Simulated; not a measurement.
# 1T-CaCl2 bilayer (AA) in a perpendicular field, part 2 of 2

What dipole does a perpendicular field induce in the 1T-CaCl2 bilayer (AA), and does the gap follow? A positive field points along +c.

Plane-wave DFT, PBE-D3(BJ), built-in PAW.

So far. Step 2 (Relaxing the slab): The lattice constant a goes from 3.762 to 4.073 Å.

**3. Atoms held, field 0, start network**

A sawtooth potential applies the field, turning back in the middle of the vacuum. With the dipole correction the typed value is the field outside the slab. The induced dipole is small, so the SCF threshold is tight.

The cell differs from the one that the last finished run ended in (c 50.195 → 26.601 Å).

Contents of input.yaml:

```yaml
crystal:
  lattice:
    - [4.0730771826, 0.0, 0.0]
    - [-2.0365385913, 3.5273883117, 0.0]
    - [0.0, 0.0, 26.6012693044]
  atoms:
    - { symbol: Cl, position: [0.6666666667, 0.3333333333, 0.3383297202] }
    - { symbol: Ca, position: [0.0, 0.0, 0.3915993248] }
    - { symbol: Cl, position: [0.3333333333, 0.6666666667, 0.4445629696] }
    - { symbol: Cl, position: [0.6666666667, 0.3333333333, 0.5554370304] }
    - { symbol: Ca, position: [0.0, 0.0, 0.6084006752] }
    - { symbol: Cl, position: [0.3333333333, 0.6666666667, 0.6616702798] }
kpoints:
  mp_grid: { grid: [12, 12, 1] }
  band_path:
    path: [[0, 0, 0], [0.5, 0, 0], [0.33333333, 0.33333333, 0], [0, 0, 0]]
    npoints: 16
hamiltonian:
  xc: pbe
  dispersion: d3bj
scf:
  occupations: { method: fermi_dirac, width: 0.02585 }
  convergence: { dr2_threshold: 1.0e-10 }
efield:
  axis: 3
  dipole_correction: true
  ramp_position: 0.97
  ramp_width: 0.06
  amplitude: 0
output:
  dos: { projected: true, e_range: [-6, 5] }
  write_potential: true
  write_density: true
  volumetric_format: npy
  elf: true
```

Command:

```
> dft run input.yaml --threads 2 --pin off --max-ram 3072MiB --backend cpu --events-out ev --progress --plain --runs-dir out
```

Numbers of over 12 decimals in the logs are rounded to 6 here.

What it wrote:

```text
[...]
Crystal: 6 atoms, lattice volume = 382.189 Å³
Basis set: ecut = 420 eV, 7409 PW (Γ)
Bands: 30, of which v1, the nominal top of the filled ones, is band 24 counted from 1 (23 counted from 0)
Symmetry: 6 space group operations
k-points: 19 of 144 (time reversal used)
[...]
SCF iter   1: F=—  HF=-7967.160416 eV  |F-HF|=—  |Δ(HF+E_count)|=         —  Δρ=5.37e-4  dr2=2.61e-3  ethr=1.77e-3  p=0.000 e·Å  D=1.01e-13 V/Å  ΔV_dip=-0.00 eV  dr2_dipole=8.92e-8  V_vac-E_F(+/−)=5.22/5.22 eV  ⟨swp⟩=16.6  Hψ=4589  notcnv=0
efield: sawtooth ramp at fractional position 0.9700 (set: `efield.ramp_position`, or a place that a band, a saddle search or an elastic batch's reference lends), width 0.0600; the density the first Hamiltonian is built on has a dipole p = 0.000 e·Å; the dipole correction subtracts the counter field D = 1.01e-13 V/Å, which shifts the + side's vacuum level by -0.00 eV against the − side's; the planar-averaged density in the ramp window peaks in size at 1.0e-6 e/Å³
[...]
SCF iter   2: F=—  HF=-7967.162791 eV  |F-HF|=—  |Δ(HF+E_count)|=   2.38e-3  Δρ=3.89e-4  dr2=1.27e-3  ethr=5.45e-6  p=0.000 e·Å  D=7.44e-5 V/Å  ΔV_dip=-0.00 eV  dr2_dipole=5.61e-8  V_vac-E_F(+/−)=5.25/5.25 eV  ⟨swp⟩=2.7  Hψ=1271  notcnv=0  defer=28
[...]
SCF iter  10: F=-7967.162805 eV  HF=-7967.162805 eV  |F-HF|=3.64e-12  |Δ(HF+E_count)|=  6.09e-11  Δρ=3.20e-8  dr2=3.95e-12  ethr=1.00e-12  p=0.000 e·Å  D=4.38e-8 V/Å  ΔV_dip=-0.00 eV  dr2_dipole=3.28e-14  V_vac-E_F(+/−)=5.26/5.26 eV  ⟨swp⟩=12.2  Hψ=1956  notcnv=0
SCF 1 converged in 10 iterations: F = -7967.162805 eV  dr2 = 3.95e-12
[...]
NSCF: frozen V_eff on 49 k-points
efield: sawtooth ramp at fractional position 0.9700 (kept from the solve that this one continues, or follows in the run), width 0.0600; the density the first Hamiltonian is built on has a dipole p = 0.000 e·Å; the dipole correction subtracts the counter field D = 4.38e-8 V/Å, which shifts the + side's vacuum level by -0.00 eV against the − side's; the planar-averaged density in the ramp window peaks in size at 2.6e-7 e/Å³
WARN: The output density's exchange-correlation potential varies sharply where the density is thin. Do not read a vacuum level from v_tot or v_xc, or from such a field of the output density. On a cell that repeats whose density bears no net charge and no dipole along the vacuum's axis use v_es (v_loc + v_h of the components); under efield.dipole_correction with no amplitude use v_es + v_field, which holds any externa [...]
SCF converged after 10 iterations
Free energy (F): -7967.162805 eV
[...]
Internal energy: -7967.162805 eV  (E = F + TS)
E sigma→0 (E₀):  -7967.162805 eV
Fermi energy:    -1.038112 eV
Dipole field:    D = -0.000000 V/Å  (p = -0.000000 e·Å, saw-weighted, corrected)
Work function:   Φ+ = 5.2616 eV   Φ− = 5.2616 eV
Levels:          The Fermi level and band energies are counted from a zero that moves with the ramp; work functions are not
[...]
--- Band table (eV; the first three rows and the last of 19) ---
  k-point 0: bands = [... 20 lower, -4.1288, -4.0690, -4.0690, -3.8416, 2.0981, 2.4694, 2.4835, 2.4835, ... 2 higher]
  k-point 1: bands = [... 20 lower, -4.1638, -4.1516, -4.0975, -3.8210, 2.2556, 2.4145, 2.4698, 2.5605, ... 2 higher]
  k-point 2: bands = [... 20 lower, -4.2556, -4.1761, -4.0875, -3.8307, 2.2024, 2.2955, 2.7712, 2.7730, ... 2 higher]
  k-point 18: bands = [... 20 lower, -4.5393, -4.5393, -4.3314, -4.3314, 2.6268, 2.8743, 2.9350, 2.9350, ... 2 higher]
```

The job ended after 46 s (2 threads of Intel Xeon at 2.50GHz (Skylake/Cascade Lake), shared host; peak memory 0.71 GiB).

This step gave:

| Item | Value |
| --- | --- |
| dipole along the normal | -2.80e-7 e·Å |
| gap along the path | 5.525 eV |
| smallest direct gap along the path | 5.866 eV |
| ionisation energy, upper face | 8.041 eV |
| electron affinity, upper face | 2.515 eV |
| gap, the smaller of path and mesh | 5.525 eV |

Running mean over a fixed 2.5 Å (it still follows the layers) of the planar mean; the ramp of the sawtooth is left out. The electron's electrostatic potential energy less the Fermi level by z:

```
z (Å)  electron's electrostatic potential energy less the Fermi level (eV)
    4                                                                 5.26
    5                                                                 5.26
    6                                                                 5.25
    7                                                                 4.93
    8                                                                 1.85
    9                                                                -2.09
   10                                                                -5.15
   11                                                                -5.07
   12                                                                -1.37
   13                                                                 1.81
   14                                                                0.756
   15                                                                -3.24
   16                                                                -5.18
   17                                                                -4.65
   18                                                               -0.363
   19                                                                 3.42
   20                                                                 5.17
   21                                                                 5.26
   22                                                                 5.26
   23                                                                 5.26
```

The density of states has structure finer than the step of the table below, so its rows give means over 0.25 eV, whole bins alone (the curve runs from -6 to 3.26 eV). Peaks (eV: height): -4.430: 21.4, -4.180: 28.4, -3.850: 32.5, -3.790: 28.1, -3.630: 23.1, -3.520: 30.5, -3.410: 27.2.

The density of states by energy, zero at the Fermi level of the run, which the smearing sets inside the gap; means over each step:

| energy (eV) | density of states (states/eV a cell) |
| --- | --- |
| -5.25 | 0 |
| -5.00 | 0.0707 |
| -4.75 | 6.27 |
| -4.50 | 11.7 |
| -4.25 | 9.77 |
| -4.00 | 7.32 |
| -3.75 | 17.8 |
| -3.50 | 17.5 |
| -3.25 | 12.7 |
| -3.00 | 7.56 |
| -2.75 | 1.27 |
| -2.50 | 0 |
| -2.25 | 0 |
| -2.00 | 0 |
| -1.75 | 0 |
| -1.50 | 0 |
| -1.25 | 0 |
| -1.00 | 0 |
| -0.75 | 0 |
| -0.50 | 0 |
| -0.25 | 0 |
| 0.00 | 0 |
| 0.25 | 0 |
| 0.50 | 0 |
| 0.75 | 0 |
| 1.00 | 0 |
| 1.25 | 0 |
| 1.50 | 0 |
| 1.75 | 0 |
| 2.00 | 0 |
| 2.25 | 0 |
| 2.50 | 0 |
| 2.75 | 0.920 |
| 3.00 | 4.21 |

Projected DOS per atom over height of the atomic layer and energy from the Fermi level. Layers: Cl Ca Cl Cl Ca Cl from below.

Ten even steps from '0' (0.00 states/eV) to '9' (4.60 states/eV), each cell a mean:
```
000000
000000
000000
000000
000000
000000
000000
000000
000000
000000
000000
000000
000000
000000
102201
707707
908809
504405
406604
000000
000000
000000
```
Columns: height of the atomic layer (Å) from 9 to 17.6 (not evenly spaced); rows upwards: energy from the Fermi level (eV) from -5.96 to 3.22.

Electronic bands along the path, in eV, zero at the Fermi level of the run, which the smearing sets inside the gap:

```csv
point,band 21,band 22,band 23,band 24,band 25,band 26,band 27,band 28
Γ,-3.09,-3.03,-3.03,-2.80,3.14,3.51,3.52,3.52
halfway,-3.34,-3.25,-3.02,-2.87,3.06,3.19,4.10,4.10
M,-3.52,-3.47,-3.32,-3.17,2.75,2.91,4.36,4.44
halfway,-3.46,-3.45,-3.28,-3.23,3.12,3.26,4.16,4.28
K,-3.50,-3.50,-3.29,-3.29,3.66,3.91,3.97,3.97
halfway,-3.43,-3.35,-3.00,-2.94,3.37,3.38,3.61,3.72
Γ,-3.09,-3.03,-3.03,-2.80,3.14,3.51,3.52,3.52
```

Electrostatic potential energy in the ca plane at fractional y = 0.000, with atoms of Ca within 0.2 Å of it. With pseudopotentials it is smooth inside the atoms' cores, unlike the true potential.

Values in eV, 6 rows by 16 columns, each cell a mean:
```
  4   4   4   4   4   4   3  -2 -34 -26   0   3   2  -8 -41 -16
  4   4   4   4   4   4   3   1  -7  -5   2   4   3  -1  -8  -2
  4   4   4   4   4   4   3   1   1   1   1   4   3   1   1   1
  4   4   4   4   4   4   3   1   0   0   1   4   3   1   0   0
  4   4   4   4   4   4   3   0 -13  -9   1   3   3  -2 -16  -5
  4   4   4   4   4   4   3  -3 -40 -31   0   3   2 -10 -46 -20
```
Columns run along c (16.0 Å, from fractional 0.06 to 0.67 of the cell; values clipped at the 3rd and 97th percentile), rows up along a (4.1 Å). Atoms in or near the plane, at fractional coordinates: Ca at (0.39, 0.00), Ca at (0.61, 0.00).

Valence density in the ca plane at fractional y = 0.000, with atoms of Ca within 0.2 Å of it. It is the smooth field of the valence electrons, not physical close to the nuclei.

Ten steps, logarithmic in the rise over the least value, from '0' (0.0 e/Å³) to '9' (6.6 e/Å³), each cell a mean:
```
00000000000000000000036998620000000013799852
00000000000000000000124676411000000012577631
00000000000000000001112343211100001112234321
00000000000000000012222111222210001222211122
00000000000000000112332111233211012233211223
00000000000000000123332111233211012333211223
00000000000000000012322111222210011232211122
00000000000000000011222222222110001122222222
00000000000000000001113565311100000112455421
00000000000000000000125888520000000013688741
00000000000000000000037999630000000014799862
```
Columns run along c (16.0 Å, from fractional 0.06 to 0.67 of the cell), rows up along a (4.1 Å). Atoms in or near the plane, at fractional coordinates: Ca at (0.39, 0.00), Ca at (0.61, 0.00).

ELF in the ca plane at fractional y = 0.000, with atoms of Ca within 0.2 Å of it. It is the smooth field of the valence electrons, not physical close to the nuclei.

Values, 6 rows by 16 columns, each cell a mean:
```
0.00 0.00 0.00 0.00 0.00 0.00 0.02 0.09 0.75 0.62 0.04 0.01 0.02 0.23 0.82 0.41
0.00 0.00 0.00 0.00 0.00 0.02 0.23 0.35 0.20 0.19 0.37 0.07 0.24 0.27 0.22 0.21
0.00 0.00 0.00 0.00 0.00 0.08 0.48 0.72 0.25 0.40 0.70 0.15 0.46 0.67 0.13 0.56
0.00 0.00 0.00 0.00 0.00 0.06 0.44 0.67 0.20 0.33 0.66 0.13 0.43 0.61 0.10 0.49
0.00 0.00 0.00 0.00 0.00 0.01 0.14 0.20 0.35 0.27 0.22 0.04 0.15 0.17 0.43 0.19
0.00 0.00 0.00 0.00 0.00 0.00 0.01 0.11 0.79 0.69 0.03 0.00 0.01 0.29 0.83 0.49
```
Columns run along c (16.0 Å, from fractional 0.06 to 0.67 of the cell), rows up along a (4.1 Å). Atoms in or near the plane, at fractional coordinates: Ca at (0.39, 0.00), Ca at (0.61, 0.00).

The gap is 5.53 eV, with the valence edge 8.04 eV and the conduction edge 2.52 eV under the upper vacuum level.

**4. Atoms held, field 0.1 V/Å**

Edit input.yaml of step 3 so:

```diff
@@ -26,7 +26,6 @@
   dipole_correction: true
-  ramp_position: 0.97
-  ramp_width: 0.06
-  amplitude: 0
+  ramp_position: 0.9519
+  ramp_width: 0.0962
+  amplitude: 0.1
 output:
-  dos: { projected: true, e_range: [-6, 5] }
   write_potential: true
@@ -34,2 +33 @@
   volumetric_format: npy
-  elf: true
```

What it wrote:

```text
[...]
Crystal: 6 atoms, lattice volume = 382.189 Å³
Basis set: ecut = 420 eV, 7409 PW (Γ)
Bands: 30, of which v1, the nominal top of the filled ones, is band 24 counted from 1 (23 counted from 0)
Symmetry: 6 space group operations
k-points: 19 of 144 (time reversal used)
[...]
k-point 0: bands = [... 20 lower, -4.2150, -3.9795, -3.9795, -3.8187, 2.0551, 2.3924, 2.3924, 2.4988, ... 2 higher]
  k-point 1: bands = [... 20 lower, -4.2474, -4.0815, -4.0103, -3.7953, 2.2032, 2.3461, 2.4687, 2.5318, ... 2 higher]
  k-point 2: bands = [... 20 lower, -4.3336, -4.1082, -4.0933, -3.7948, 2.1276, 2.3679, 2.6773, 2.7034, ... 2 higher]
  k-point 18: bands = [... 20 lower, -4.5358, -4.4902, -4.3069, -4.2635, 2.5837, 2.8505, 2.8508, 2.9162, ... 2 higher]
[key lines of the parts left out:]
SCF converged after 11 iterations
Free energy (F): -7967.165643 eV
Fermi energy:    -1.049964 eV
Dipole field:    D = 0.026872 V/Å  (p = 0.056756 e·Å, saw-weighted, corrected)
```

Elapsed: 46 s, on 2 threads; peak memory 0.62 GiB.

The dipole is 0.0568 e·Å, and the gap 5.439 eV.

**5. Single point, field -0.1 V/Å**

Edit input.yaml of step 4 so:

```diff
@@ -28,3 +28,3 @@
   ramp_width: 0.0962
-  amplitude: 0.1
+  amplitude: -0.1
 output:
```

What it wrote:

```text
[...]
Crystal: 6 atoms, lattice volume = 382.189 Å³
Basis set: ecut = 420 eV, 7409 PW (Γ)
Bands: 30, of which v1, the nominal top of the filled ones, is band 24 counted from 1 (23 counted from 0)
Symmetry: 6 space group operations
k-points: 19 of 144 (time reversal used)
[...]
k-point 0: bands = [... 20 lower, -4.2150, -3.9795, -3.9795, -3.8187, 2.0551, 2.3924, 2.3924, 2.4988, ... 2 higher]
  k-point 1: bands = [... 20 lower, -4.2474, -4.0815, -4.0103, -3.7953, 2.2032, 2.3461, 2.4687, 2.5318, ... 2 higher]
  k-point 2: bands = [... 20 lower, -4.3336, -4.1082, -4.0933, -3.7948, 2.1276, 2.3679, 2.6773, 2.7034, ... 2 higher]
  k-point 18: bands = [... 20 lower, -4.5358, -4.4902, -4.3069, -4.2635, 2.5837, 2.8505, 2.8508, 2.9162, ... 2 higher]
[key lines of the parts left out:]
SCF converged after 11 iterations
Free energy (F): -7967.165643 eV
Fermi energy:    -1.049964 eV
Dipole field:    D = -0.026872 V/Å  (p = -0.056756 e·Å, saw-weighted, corrected)
```

It took 48 s on 2 threads; peak memory 0.64 GiB; 90 s of CPU time.

The dipole is -0.0568 e·Å, and the gap 5.439 eV.

**6. Single point, field 0.2 V/Å**

Edit input.yaml of step 5 so:

```diff
@@ -28,3 +28,3 @@
   ramp_width: 0.0962
-  amplitude: -0.1
+  amplitude: 0.2
 output:
```

What it wrote:

```text
[...]
Crystal: 6 atoms, lattice volume = 382.189 Å³
Basis set: ecut = 420 eV, 7409 PW (Γ)
Bands: 30, of which v1, the nominal top of the filled ones, is band 24 counted from 1 (23 counted from 0)
Symmetry: 6 space group operations
k-points: 19 of 144 (time reversal used)
[...]
k-point 0: bands = [... 20 lower, -4.3216, -3.8630, -3.8630, -3.7584, 1.9490, 2.2810, 2.2810, 2.5606, ... 2 higher]
  k-point 1: bands = [... 20 lower, -4.3252, -3.9711, -3.8939, -3.7295, 2.0893, 2.2377, 2.3572, 2.6197, ... 2 higher]
  k-point 2: bands = [... 20 lower, -4.3294, -4.1218, -3.9768, -3.7137, 2.0182, 2.4662, 2.5656, 2.5717, ... 2 higher]
  k-point 18: bands = [... 20 lower, -4.5777, -4.3886, -4.2427, -4.1419, 2.4939, 2.7383, 2.7424, 3.0022, ... 2 higher]
[key lines of the parts left out:]
SCF converged after 11 iterations
Free energy (F): -7967.174157 eV
Fermi energy:    -1.060140 eV
Dipole field:    D = 0.053750 V/Å  (p = 0.113525 e·Å, saw-weighted, corrected)
```

Wall time 53 s (2 threads); peak memory 0.63 GiB.

The dipole is 0.114 e·Å, and the gap 5.263 eV.

**7. Single point, field 0.3 V/Å**

Edit input.yaml of step 6 so:

```diff
@@ -26,5 +26,5 @@
   dipole_correction: true
-  ramp_position: 0.9519
-  ramp_width: 0.0962
-  amplitude: 0.2
+  ramp_position: 0.9492
+  ramp_width: 0.1016
+  amplitude: 0.3
 output:
```

What it wrote:

```text
[...]
Crystal: 6 atoms, lattice volume = 382.189 Å³
Basis set: ecut = 420 eV, 7409 PW (Γ)
Bands: 30, of which v1, the nominal top of the filled ones, is band 24 counted from 1 (23 counted from 0)
Symmetry: 6 space group operations
k-points: 19 of 144 (time reversal used)
[...]
k-point 0: bands = [... 20 lower, -4.4231, -3.7425, -3.7425, -3.6749, 1.8014, 2.1683, 2.1683, 2.4987, ... 2 higher]
  k-point 1: bands = [... 20 lower, -4.3792, -3.8533, -3.7731, -3.6409, 1.9382, 2.1178, 2.2445, 2.5549, ... 2 higher]
  k-point 2: bands = [... 20 lower, -4.3424, -4.0622, -3.8547, -3.6145, 1.9033, 2.3748, 2.4528, 2.5716, ... 2 higher]
  k-point 18: bands = [... 20 lower, -4.6223, -4.2739, -4.1656, -4.0066, 2.3898, 2.6236, 2.6323, 3.1000, ... 2 higher]
[key lines of the parts left out:]
SCF converged after 11 iterations
Free energy (F): -7967.188349 eV
Fermi energy:    -1.064451 eV
Dipole field:    D = 0.080638 V/Å  (p = 0.170317 e·Å, saw-weighted, corrected)
```

Elapsed: 51 s, on 2 threads; peak memory 0.62 GiB; 88 s of CPU time.

The dipole is 0.170 e·Å, and the gap 5.055 eV.

**8. Response, atoms held**

This step: plane-wave DFT, PBE-D3(BJ), built-in PAW; response to a field along the normal, atoms held.

The dipoles give the slope, and the difference of two potentials shows where the field is screened.

This step gave:

* equivalent conductor thickness p/(ε₀AE): 7.148 Å
* distance between the outer atoms: 8.601 Å

The dipole of the cell by applied field:

```
applied field (V/Å)  dipole of the cell (e·Å)
             -0.100                   -0.0568
              0.000                   -2.8e-7
              0.100                    0.0568
              0.200                     0.114
              0.300                     0.170
```

Local field over the applied field, running mean. From the potentials at -0.1 and 0.1 V/Å; running mean over 2.8 Å. Table of local field over applied field by z:

| z (Å) | local field over applied field |
| --- | --- |
| 4.5 | 1.000 |
| 5.0 | 0.998 |
| 5.5 | 0.995 |
| 6.0 | 0.982 |
| 6.5 | 0.946 |
| 7.0 | 0.866 |
| 7.5 | 0.745 |
| 8.0 | 0.609 |
| 8.5 | 0.484 |
| 9.0 | 0.385 |
| 9.5 | 0.319 |
| 10.0 | 0.289 |
| 10.5 | 0.284 |
| 11.0 | 0.299 |
| 11.5 | 0.341 |
| 12.0 | 0.403 |
| 12.5 | 0.462 |
| 13.0 | 0.495 |
| 13.5 | 0.498 |
| 14.0 | 0.472 |
| 14.5 | 0.416 |
| 15.0 | 0.352 |
| 15.5 | 0.305 |
| 16.0 | 0.286 |
| 16.5 | 0.286 |
| 17.0 | 0.310 |
| 17.5 | 0.369 |
| 18.0 | 0.462 |
| 18.5 | 0.582 |
| 19.0 | 0.717 |
| 19.5 | 0.844 |
| 20.0 | 0.934 |
| 20.5 | 0.977 |
| 21.0 | 0.993 |
| 21.5 | 0.998 |
| 22.0 | 0.999 |

Electrons, planar mean, per unit field. Induced electron density against z:

```csv
z (Å),induced electron density (e/Å³ per V/Å)
4.5,1.0e-6
5.0,4.0e-6
5.5,1.5e-5
6.0,5.7e-5
6.5,1.9e-4
7.0,6.1e-4
7.5,0.00164
8.0,0.00314
8.5,0.00239
9.0,5.4e-4
9.5,-5.8e-4
10.0,-8.9e-4
10.5,1.9e-4
11.0,9.9e-4
11.5,2.0e-4
12.0,-0.00115
12.5,-0.00279
13.0,-0.00166
13.5,0.00112
14.0,0.00288
14.5,0.00150
15.0,-2.2e-5
15.5,-9.8e-4
16.0,-4.1e-4
16.5,7.1e-4
17.0,8.4e-4
17.5,-2.6e-4
18.0,-0.00195
18.5,-0.00329
19.0,-0.00194
19.5,-7.5e-4
20.0,-2.5e-4
20.5,-7.3e-5
21.0,-2.0e-5
21.5,-5.3e-6
22.0,-1.3e-6
```

The smaller of the gaps on the path and on the k-mesh, counted as 0 under 0.03 eV; in a wide-gap layer a fall can come from a state in the tilted vacuum. Table of gap by applied field:

```
applied field (V/Å)  gap (eV)
             -0.100      5.44
              0.000      5.53
              0.100      5.44
              0.200      5.26
              0.300      5.06
```

By hand: between -0.1 and 0.1 V/Å the dipole changes by 0.1135 e·Å, a slope of 0.5676 e·Å²/V. A perfect conductor of thickness t has p = ε₀AEt, so t = 180.95 × 0.5676 / 14.367 = 7.15 Å (e/ε₀ = 180.95 V·Å, A in Å²).

The induced dipole is that of a conductor 7.15 Å thick.

**9. Summary of results**

```
gap without field                          : 5.53 eV
ionisation energy, upper face              : 8.04 eV
electron affinity, upper face              : 2.52 eV
equivalent conductor thickness, atoms held : 7.15 Å
```

In words: The induced dipole equals that of a perfect conductor 7.15 Å thick, while the outer atoms lie 8.60 Å apart; an out-of-plane ε follows only once a thickness t is chosen, by 1 − 1/ε = 7.15 Å / t. The gap goes from 5.53 eV to 5.06 eV at 0.3 V/Å. In a field the lowest empty level of a wide-gap layer can be a state in the vacuum, whose place depends on the cell. With the field reversed the gap is 5.44 eV at -0.1 V/Å. Semilocal functionals give gaps that are too small, and excitons are not included.

[Logs are printed without paths, hosts, clocks, repeated set-up lines and the standing remarks that a program may print on its own settings, such as how far it seeks lower states.]

[Hosts, paths, dates, database ids (printed as entryN), source tags and the programs' standing remarks are cut or masked in the printed files.]

[Maps of the electrostatic potential energy from the program leave out the sawtooth potential of an applied field or a dipole correction, so their vacuum need not be flat; planar profiles and work functions include it.]
